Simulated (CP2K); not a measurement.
Consider acetate at its PBE geometry (Å).

```xyz
7

C    -0.6443   -0.1609   -0.0061
C     0.8815    0.1912    0.0047
O     1.6900   -0.7835   -0.1283
O     1.1395    1.4293    0.1485
H    -1.1094    0.1856    0.9306
H    -0.8160   -1.2407   -0.1219
H    -1.1414    0.3791   -0.8275
```

Method: CP2K XAS_TDP, all-electron GAPW, PBEh(45%), aug-cc-pVDZ, TDA, GW2X-corrected core level, no relativity.

Predict the bright core excitations at the C K edge.

Leading lines: C1 288.54 eV and C2 290.27 eV. The leading line of an atom is its first one with 35 % of the strongest within 2.5 eV of its lowest line over the strength cut. Core ionisation energies at this level: C1 287.17 and C2 289.63 eV.

The first six lines of each atom computed with a strength over 0.0015:

| atom | energy (eV) | states | strength, one atom | above the computed threshold |
| --- | --- | --- | --- | --- |
| C1 (bonded to C and 3 H) | 288.54 | 1 | 0.0041 | yes |
|  | 289.27 | 1 | 0.0105 | yes |
|  | 289.41 | 1 | 0.0097 | yes |
|  | 291.11 | 1 | 0.0048 | yes |
|  | 291.39 | 1 | 0.0103 | yes |
|  | 291.55 | 1 | 0.0076 | yes |
| C2 (bonded to C and 2 O) | 290.27 | 1 | 0.0716 | yes |
|  | 292.33 | 2 | 0.0016 | yes |
|  | 292.87 | 1 | 0.0038 | yes |
|  | 293.82 | 1 | 0.0034 | yes |
|  | 294.02 | 2 | 0.0021 | yes |
|  | 296.34 | 1 | 0.0155 | yes |

Lines are vertical, at one geometry, with no vibrational structure. GW2X ionisation energies and lines can be off by 1 to 2 eV either way, and a good line position may hide errors that cancel. These values hold no scalar relativity, about 0.1 eV for C 1s. Rydberg lines, and the discretised continuum above threshold, depend on the basis and the box. The ion (charge -1) is isolated, with no counter-ion or solvent. In an isolated anion many lines lie above the ionisation threshold and are held only by the finite basis.

Measured cost: 14 s on 2 threads of Arm Neoverse V1, shared host (CP2K, core-level spectrum, PBEh(45%), all-electron, C2H3O2, 7 atoms, charge -1, basis aug-cc-pVDZ).

[Banner, clock and machine lines of the logs are left out without a mark of their own.]

[Logs are printed without paths, hosts, clocks, repeated set-up lines and the standing remarks that a program may print on its own settings, such as how far it seeks lower states.]

[Hosts, paths, dates, database ids (printed as entryN), source tags and the programs' standing remarks are cut or masked in the printed files.]
